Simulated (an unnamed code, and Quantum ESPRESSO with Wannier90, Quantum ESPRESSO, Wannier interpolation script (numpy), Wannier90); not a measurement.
# Do two codes agree on the Hall response of 1 ML Co on Mo(110), 1 substrate layers?

Aim: run one cell of 1 ML Co on Mo(110), 1 substrate layers through two programs and see how far the Hall conductivities agree.

Calculated with the unnamed code, and Quantum ESPRESSO with Wannier90; PBE, plane waves, spinors with spin–orbit coupling; Wannier interpolation.

**1. Set-up**

The cell holds 2 atoms: 1 Mo and 1 Co. Its edges and angles: a = 2.725 Å, b = 2.725 Å, c = 16.086 Å, α = 90.0°, β = 90.0°, γ = 109.5°. pseudomorphic film on the measured substrate lattice, hard-sphere layer spacings, unrelaxed, 14 A of vacuum. Vacuum lies along c.

 

**2. The state with spin–orbit coupling, the unnamed code**

Anomalous and spin Hall currents need spin–orbit coupling here, so the states are spinors from the start. The run fixes the density and the energy scale for the windows of the Wannier step. With the coupling on, the direction of the moments lowers the symmetry and decides which components may be finite. A path through the zone is solved too, as a test for the model.

Starting order: parallel moments, majority spin along (0.00, 0.00, 1.00).

Contents of input.yaml:

```yaml
crystal:
  lattice:
    - [1.573415, -2.225145, 0.0]
    - [1.573415, 2.225145, 0.0]
    - [0.0, 0.0, 16.085698]
  atoms:
    - { symbol: Mo, position: [0.0, 0.0, 0.435169] }
    - { symbol: Co, position: [0.5, 0.5, 0.564831], spin: 2.0, spin_axis: [0.0, 0.0, 1.0] }
kpoints:
  mp_grid: { grid: [8, 8, 1] }
  band_path:
    path:
      - [0.0, 0.0, 0.0]
      - [0.5, -0.5, 0.0]
      - [0.6250000188, -0.3749999812, 0.0]
      - [0.3749999812, 0.3749999812, 0.0]
      - [0.0, 0.0, 0.0]
      - [0.5, 0.0, 0.0]
    npoints: 15
scf:
  occupations: { method: fermi_dirac, width: 0.05 }
  n_extra_bands: 23
  max_iter: 120
hamiltonian:
  xc: pbe
  pseudopotentials: { kind: nc_fr }
magnetization:
  noncollinear: true
  spin_orbit: true
basis:
  ecutwfc: 1040.0
output:
  write_bands: true
  eigenvalues: true
checkpoint:
  write: ck
```

The run is started by

```bash
dft run input.yaml --threads 2 --pin off --max-ram 6144MiB --backend cpu --events-out ev --progress --plain --runs-dir out
```

Numbers of over 12 decimals in the logs are rounded to 6 here.

Output:

```text
Warning: basis.ecutwfc = 1040 eV is below the records' recommended 1306.14654 eV, and the density's cutoff is lower with it unless basis.ecutrho_ratio is high enough to keep the records' density cutoff: compare with a run at a higher cutoff
scf.n_extra_bands = 23 over 31 filled bands (N_el = 31.0): the run solves 54 bands
Engine: dft, aarch64-unknown-linux-gnu
Pseudopotentials: kind: nc_fr
[...]
k-point 0: bands = [... 27 lower, 0.3119, 0.5761, 0.6299, 0.7046, 0.7993, 1.5986, 1.7153, 2.3441, ... 19 higher]
  k-point 1: bands = [... 27 lower, 0.1882, 0.3335, 0.6753, 0.9034, 1.2387, 1.3768, 1.7540, 1.8283, ... 19 higher]
  k-point 2: bands = [... 27 lower, 0.1844, 0.4215, 0.4732, 0.8216, 1.4405, 1.4755, 1.8414, 2.2212, ... 19 higher]
  k-point 20: bands = [... 27 lower, 0.9224, 1.6322, 1.9405, 2.0848, 2.2962, 2.5314, 3.0238, 3.7885, ... 19 higher]
[key lines of the parts left out:]
SCF converged after 26 iterations
Magnetization: |M| = 1.7972 μB,  M = (+0.0000, -0.0000, +1.7972) μB
Free energy (F): -6073.243573 eV
Fermi energy:    1.375428 eV
```

Run time: 4 min. Hardware: 2 threads of Arm Neoverse V1, shared host; peak memory 1.9 GiB; 8 min of CPU time.

Read from the output:

```
Fermi energy  : 1.375 eV
magnetization : 1.797 μB
```

The run ends ferromagnetic, in the typed pattern.

The cutoff lies under the one recommended for these potentials, to save time; total energies need not be converged at it.

**3. Overlaps and projections**

The dense sums are done on a tight-binding model made from this coarse mesh. The frozen window covers the Fermi energy, where the model has to be best; the outer window reaches high to give the trial orbitals states to project on.

Trial orbitals: Mo 5s, Mo 5p, Mo 4d, Co 4s, Co 4p and Co 3d (36 spinor functions). The windows are counted from the Fermi energy of the run before: outer to 38.0 eV above it, frozen to 3.0 eV.

input.yaml, the sections that differ from step 2:

```yaml
kpoints:
  mp_grid: { grid: [8, 8, 1] }
checkpoint:
  read: ck
  post_process_only: true
output:
  wannier:
    kmesh: [5, 5, 1]
    projections:
      - { species: Mo, l: s, shell: 5 }
      - { species: Mo, l: p, shell: 5 }
      - { species: Mo, l: d, shell: 4 }
      - { species: Co, l: s, shell: 4 }
      - { species: Co, l: p, shell: 4 }
      - { species: Co, l: d, shell: 3 }
    seedname: w
    disentanglement:
      window: [-4.85, 39.38]
      frozen_window: [-4.85, 4.38]
      conv_tol: 1.0e-07
      mix: 0.5
    minimise: true
    conv_tol: 1.0e-05
    max_iter: 1500
    write_tb: true
    ahc: { kmesh: [20, 20, 1], sigma_tolerance_s_per_cm: 25.0 }
# crystal, scf, hamiltonian, magnetization, basis: as in step 2
```

Output:

```text
[...]
Mo: the file doesn't list 5p, so it is added from the neutral free atom
Co: the file doesn't list 4p, so it is added from the neutral free atom
[...]
Crystal: 2 atoms, lattice volume = 112.635 Å³
Basis set: ecut = 1040 eV, 8599 PW (Γ)
Bands: 54, of which v1, the nominal top of the filled ones, is band 31 counted from 1 (30 counted from 0)
Symmetry: 2 space group operations + 2 with time reversal
[...]
Wannier search: line search 1 of at most 1500: gauge-dependent spread (as the search counts it) 51.0254149 Å², largest recent change 1.4e1 Å² and fall left 2.4e1 Å² against conv_tol 1.0e-5 Å², 0 stops escaped
WARN: <dir> by an estimate from the overlaps, the levels of the selected subspace lie 0.022 eV from the frozen bands on average, midway between mesh points. Up to 0.02 eV counts as a good interpolation. More projections, another frozen window or a finer output.wannier.kmesh can bring them closer
[key lines of the parts left out:]
Magnetization: |M| = 1.7972 μB,  M = (-0.0000, +0.0000, +1.7972) μB
Free energy (F): -6073.243573 eV
Fermi energy:    1.375428 eV
```

Run time: 14 min. Hardware: 2 threads; peak memory 2.5 GiB.

This step gave:

```yaml
gauge_invariant_spread: 28.41 Å²
total_spread: 30.67 Å²
line_searches_of_the_spread: 32
subspace_iterations: 4583
mean_miss_of_frozen_states_between_mesh_points: 0.02155 eV
```

The run warns that some states missed the solver's threshold; the test on the path below shows whether that reached the model.

**4. Sums over the zone**

The Berry curvature peaks sharply where spin–orbit coupling splits states near the Fermi energy, so the sum is repeated on finer meshes, and a temperature smooths the occupation step.

A script picks the subspace from the projections, lowers the spread by a short descent, and takes spin and orbital operators from the orthonormalised projections. Pairs of states closer than 0.02 eV are damped in the spin and orbital sums (the key broadening serves the optics alone). Meshes are rounded to multiples of the Wannier mesh, and the results are averaged over the point group, which imposes its zeros and equalities. The tops of the windows are set anew from the energies on the Wannier mesh. The key l_leaves_out drops the listed p shells from the orbital operator. The cell holds 16.1 Å along the normal, vacuum included. Logs give S/cm of that cell; tables and results give the sheet's conductance, and components with a current or field along the normal have no meaning. The axis is that of the majority spin, which the programs print as a positive magnetization.

Contents of berry.in:

```
seed = w
model = projections
fermi_energy = 1.37543
temperature = 300
threads = 2
electrons = 15
moments = 0.000 0.000 0.024  0.000 0.000 1.718
meshes = 50 50 1  100 100 1  155 155 1
reduce_mesh = true
outer_window = -4.85 38.75
frozen_window = -4.85 4.38
subspace_iterations = 15
spread_steps = 150
start = atomic
l_leaves_out = 2 5  # p shells of the metals
broadening = 0.1
plane = -0.5 -0.5 -0.0  1 0 0  0 1 0
plane_points = 61
node_window = 0.2
node_mesh = 14
tight_binding_limit = true
bands_file = bands.tsv
path = 0 0 0  0.5 -0.5 0  0.62500002 -0.37499998 0  0.37499998 0.37499998 0  0 0 0  0.5 0 0
check_window = 1.5
```

The run is started by

```bash
python berry.py berry.in
```

Output:

```text
Wannier interpolation of Berry-phase quantities

 bands 172, functions 36, k-points 25 (5 5 1), neighbours 8
 states in the outer window: 128 to 155; frozen: 20 to 26
 subspace: Omega_I = 29.4585 A^2 after 15 iterations; least singular value of the projections 4.11e-02; spread descent 65 steps; share on the trial orbitals 0.9587
 total spread 40.7596 A^2
   n      centre (A)                     spread (A^2)
   1    0.0000    0.0000    7.7457     1.4402
   2    0.0000    0.0000    7.7545     1.4371
   3    0.0000    0.0000    5.7422     1.3526
   4    0.0000    0.0000    5.7491     1.3680
   5    0.0000    0.0000    6.5122     1.7547
   6    0.0000    0.0000    6.5152     1.7537
[...]
sums are averaged over 4 operations of the point group (2 with time reversal)
 Fermi level of the model for 15 electrons at 300 K: 1.3867 eV (+11 meV from the typed one)

 bands on the path within 1.5 eV of the Fermi level: miss against the run's own, r.m.s. 14.5 meV, largest 81 meV (1381 levels)
 model ready after 11 s

 anomalous Hall conductivity at the Fermi level (S/cm)
   mesh            T = 0: yz          zx          xy    |  T: yz          zx          xy       seconds   points summed
   50   50    1          0.0         0.0       -27.5  |         0.0         0.0      -119.4       3.4      2500
  100  100    1          0.0         0.0       -10.4  |         0.0         0.0        11.9       3.8      2775
  155  155    1          0.0         0.0       -12.9  |         0.0         0.0       -23.0       8.7      6400
 mesh 50 50 1: spin Hall z:xy x:yz y:zx       7.1       7.0      -0.6; orbital    1806.0    -440.3     719.3; Nernst   0.000   0.000  -0.098
 mesh 100 100 1: spin Hall z:xy x:yz y:zx     -37.1       7.3      -3.5; orbital    1810.1    -440.7     720.4; Nernst   0.000   0.000   1.130
 mesh 155 155 1: spin Hall z:xy x:yz y:zx     -33.9       7.5      -2.2; orbital    1800.0    -440.9     733.4; Nernst   0.000   0.000   0.718
 without the off-diagonal position elements, mesh 100 100 1, at T:         0.0         0.0        12.4
 largest part removed by the averaging on the shifted mesh 50 50 1 (noise of model and mesh): ahc 0, shc 36, ohc 72

 at the Fermi level, T = 300 K: states below 15.000, density of states 3.739 /eV a cell
 anomalous Nernst conductivity yz zx xy (A/(m K)):     0.000     0.000     0.718
 plasma energies xx yy zz (eV):    3.087    3.507    0.000
 spin moment of the model (muB):    0.000    0.000    1.745
 orbital moment about the atoms (muB):   0.0000   0.0000   0.1257
 spin Hall conductivity ((hbar/e) S/cm); rows current, columns field
   x         0.0        0.0        0.0
             0.0        0.0        7.5
             0.0        6.2        0.0
   y         0.0        0.0       -4.1
             0.0        0.0        0.0
            -2.2        0.0        0.0
   z         0.0      -33.9        0.0
            61.7        0.0        0.0
             0.0        0.0        0.0
 orbital (atom-centred) Hall conductivity ((hbar/e) S/cm); rows current, columns field
   x         0.0        0.0        0.0
             0.0        0.0     -440.9
             0.0     -649.4        0.0
   y         0.0        0.0      450.2
             0.0        0.0        0.0
           733.4        0.0        0.0
   z         0.0     1800.0        0.0
          -832.1        0.0        0.0
             0.0        0.0        0.0
 Berry curvature dipole D_ab:   0.0000  -0.0119   0.0000   0.0096   0.0000   0.0000   0.0000   0.0000   0.0000

[...]
curvature map on 61 x 61 points: largest |Omega| x y z (A^2)       19.3      115.2      439.9

 touching points of neighbouring bands within 0.2 eV: 2 found (1 s; the search isn't exhaustive)
    k (fractional)              lower band  E-EF (eV)  Chern number
   0.2533  -0.3729   0.0000       15      -0.064 line or unresolved
   0.3729  -0.2533   0.0000       15      -0.064 line or unresolved

 done after 33 s
```

Elapsed: 34 s, on 2 threads; peak memory 0.48 GiB; 53 s of CPU time.

The model follows the run's bands within 1.5 eV of the Fermi energy to 14 meV r.m.s. and 81 meV at worst, inside the 50 and 400 meV that were set as limits.

On the meshes from coarse to fine the Hall conductance at 300 K reads -0.496, 0.050 and -0.095 e²/h. The value is small, and the last step changes it by about 0.1.

On the meshes from coarse to fine the spin Hall component z:xy at 300 K reads 0.029, -0.154 and -0.141 (hbar/e) e²/h. The last step changes it by about 9 %.

T = 300 K, mesh [155, 155, 1]. Table of anomalous Hall conductivity, xy by shift of the Fermi energy, zero at the neutral filling:

shift of the Fermi energy (eV), anomalous Hall conductivity, xy (e²/h) and a bar from the least value:
```
    -1.50      -0.75 #######
    -1.35      -0.30 #############
    -1.20      -0.03 ################
    -1.05       0.30 ####################
    -0.95      -0.28 #############
    -0.80      -1.31 
    -0.65       0.16 ###################
    -0.50       1.05 ##############################
    -0.35       0.78 ###########################
    -0.20       0.84 ###########################
    -0.05       0.10 ##################
     0.00      -0.10 ###############
     0.05      -0.32 #############
     0.20      -0.28 #############
     0.35       0.83 ###########################
     0.50       0.19 ###################
     0.65       0.39 ######################
     0.80       0.74 ##########################
     0.95       0.62 #########################
     1.05       0.47 #######################
     1.20       0.26 ####################
     1.35      -0.20 ##############
     1.50      -0.26 #############
```

T = 300 K, mesh [155, 155, 1]. Spin Hall conductivity, z:xy against shift of the Fermi energy, zero at the neutral filling:

```csv
shift of the Fermi energy (eV),"spin Hall conductivity, z:xy ((hbar/e) e²/h)"
-1.50,-0.181
-1.35,-0.839
-1.20,-0.32
-1.05,-0.041
-0.95,-0.278
-0.80,-0.739
-0.65,-0.682
-0.50,-0.401
-0.35,-0.119
-0.20,-0.29
-0.05,-0.13
0.00,-0.141
0.05,-0.205
0.20,-0.309
0.35,-0.746
0.50,-0.294
0.65,0.148
0.80,0.002
0.95,0.143
1.05,-0.269
1.20,-0.441
1.35,-0.194
1.50,-0.004
```

**5. The state with spin–orbit coupling, Quantum ESPRESSO**

The second program starts from the same cell and the same pattern of moments (typed as fractions of the valence charge, somewhat larger).

Starting order: parallel moments, majority spin along (0.00, 0.00, 1.00).

Contents of scf.in:

```
&control
  calculation = 'scf', prefix = 'w', outdir = './tmp', pseudo_dir = './pseudo'
/
&system
  ibrav = 0, nat = 2, ntyp = 2
  ecutwfc = 82
  occupations = 'smearing', smearing = 'fd', degauss = 0.003675
  nbnd = 55
  noncolin = .true., lspinorb = .true.
  starting_magnetization(2) = 0.176, angle1(2) = 0.0000, angle2(2) = 0.0000
/
&electrons
  conv_thr = 1e-09, mixing_beta = 0.4, mixing_mode = 'plain', electron_maxstep = 100
/
CELL_PARAMETERS angstrom
 1.57341500 -2.22514500 0.00000000
 1.57341500 2.22514500 0.00000000
 0.00000000 0.00000000 16.08569800
ATOMIC_SPECIES
 Mo 1.0 Mo.upf
 Co 1.0 Co.upf
ATOMIC_POSITIONS crystal
 Mo 0.00000000 0.00000000 0.43516900
 Co 0.50000000 0.50000000 0.56483100
K_POINTS automatic
 8 8 1 0 0 0
```

The run is started by

```bash
OMP_NUM_THREADS=1 mpirun -n 2 pw.x -nk 2 -in scf.in > scf.out
```

Output:

```text
[excerpt: banner, timings and solver notes left out]
Program PWSCF v.7.5 starts
     bravais-lattice index     =            0
     lattice parameter (alat)  =       5.1499  a.u.
     unit-cell volume          =     760.0954 (a.u.)^3
     number of atoms/cell      =            2
     number of atomic types    =            2
     number of electrons       =        31.00
     number of Kohn-Sham states=           55
[...]
Called by *egterg:
     Called by h_psi:
     General routines
     Parallel routines
=------------------------------------------------------------------------------=
   JOB DONE.
=------------------------------------------------------------------------------=
=------------------------------------------------------------------------------=
   JOB DONE.
=------------------------------------------------------------------------------=
[key lines of the parts left out:]
total magnetization       =     0.00    -0.00     1.80 Bohr mag/cell
!    total energy              =    -446.38139966 Ry
the Fermi energy is     1.3766 ev
convergence has been achieved in  22 iterations
```

This step gave:

| Property | Result |
| --- | --- |
| Fermi energy | 1.377 eV |
| magnetization | 0, 0, 1.8 μB |
| absolute magnetization | 2.1 μB |

The run ends ferromagnetic, in the typed pattern.

**6. States on the Wannier mesh**

This interface needs every point of a uniform mesh, without symmetry, and many empty states for the outer window.

Contents of nscf.in:

```
&control
  calculation = 'nscf', prefix = 'w', outdir = './tmp', pseudo_dir = './pseudo', verbosity = 'low'
/
&system
  ibrav = 0, nat = 2, ntyp = 2
  ecutwfc = 82
  occupations = 'smearing', smearing = 'fd', degauss = 0.003675
  nbnd = 176
  noncolin = .true., lspinorb = .true.
  starting_magnetization(2) = 0.176, angle1(2) = 0.0000, angle2(2) = 0.0000
  nosym = .true., noinv = .true.
/
&electrons
  conv_thr = 1e-09, mixing_beta = 0.4, mixing_mode = 'plain', electron_maxstep = 100, diago_full_acc = .true.
/
CELL_PARAMETERS angstrom
 1.57341500 -2.22514500 0.00000000
 1.57341500 2.22514500 0.00000000
 0.00000000 0.00000000 16.08569800
ATOMIC_SPECIES
 Mo 1.0 Mo.upf
 Co 1.0 Co.upf
ATOMIC_POSITIONS crystal
 Mo 0.00000000 0.00000000 0.43516900
 Co 0.50000000 0.50000000 0.56483100
K_POINTS crystal
25
 0.0000000000 0.0000000000 0.0000000000 0.04000000
 0.0000000000 0.2000000000 0.0000000000 0.04000000
 0.0000000000 0.4000000000 0.0000000000 0.04000000
 ... (the rest of the uniform mesh)
```

The run is started by

```bash
OMP_NUM_THREADS=1 mpirun -n 2 pw.x -nk 2 -in nscf.in > nscf.out
```

Output:

```text
[excerpt: banner, timings and solver notes left out]
[banner, memory and clock lines left out]
     bravais-lattice index     =            0
     lattice parameter (alat)  =       5.1499  a.u.
     unit-cell volume          =     760.0954 (a.u.)^3
     number of atoms/cell      =            2
     number of atomic types    =            2
     number of electrons       =        31.00
     number of Kohn-Sham states=          176
     kinetic-energy cutoff     =      82.0000  Ry
     charge density cutoff     =     328.0000  Ry
[...]
37.0128  37.1239  38.0919  38.1001  38.1144  38.1928  38.3810  38.4341
    38.7623  38.7958  38.8512  38.8764  38.8781  38.8968  38.9525  38.9771
    39.7496  39.8294  40.2940  40.3517  40.3687  40.3972  40.7920  40.8658
    40.9217  41.0312  41.5072  41.5108  41.5547  41.6303  41.6630  41.6822
    41.6925  41.7667  42.3481  42.3513  42.6778  42.7215  43.0200  43.0524
     the Fermi energy is     1.3213 ev
     (compare with:     1.3766 eV, computed in scf)
     XML data file, pseudopotentials, collected wavefunctions
```

**7. Overlaps, projections and spin matrices**

Overlaps between neighbouring points give spreads and the position operator; the spin matrices serve the spin current.

Contents of pw2wan.in:

```
&inputpp
  outdir = './tmp', prefix = 'w', seedname = 'w'
  write_mmn = .true., write_amn = .true., write_spn = .true., spn_formatted = .true.
/
```

The run is started by

```bash
OMP_NUM_THREADS=1 mpirun -n 2 pw2wannier90.x -in pw2wan.in > pw2wannier90.out
```

Output:

```text
[excerpt: banner, timings and solver notes left out]
[banner, memory and clock lines left out]
     Reading nscf_save data
     ./tmp/w.save/
     IMPORTANT: XC functional enforced from input :
     Exchange-correlation= PBE
                           (   1   4   3   4   0   0   0)
     Any further DFT definition will be discarded
     Please, verify this is what you really want
     Reading collected, re-writing distributed wavefunctions
      Spin CASE ( non-collinear )
  Wannier mode is: standalone
  -----------------
  *** Reading nnkp
  -----------------
[...]
0.000000    0.000000    2.568591  1  1  1    1.000000
[... cut ...]
  *** Compute  A projections
  Number of local k points =       25
  AMN calculated
  ---------------
  *** Compute  M
  ---------------
  Number of local k points =       25
  MMN calculated
  ------------------
  *** Compute  Spin
  ------------------
  Number of local k points =       25
  SPIN calculated
  *** Orbital terms are not computed
  *** SHC terms are not computed
  ----------------
  *** Write bands
  ----------------
  *** Plot info is not printed
  *** Parity info is not printed
  ------------
  *** Stop pp
  ------------
     Internal routines:
     Internal routines:
```

(Part 1 of 2 ends here.)

[Logs and program files are shortened in this print: banners, set-up blocks, solver, clock and traceback lines can be left out without a mark of their own.]

[Logs are printed without paths, hosts, clocks, repeated set-up lines and the standing remarks that a program may print on its own settings, such as how far it seeks lower states.]

[Hosts, paths, dates, database ids (printed as entryN), source tags and the programs' standing remarks are cut or masked in the printed files.]

[Where a cell is said to come from a database of computed structures, the database is the Materials Project.]

[Lattice constants of own cells that a recipe calls measured were typed without a cited source.]
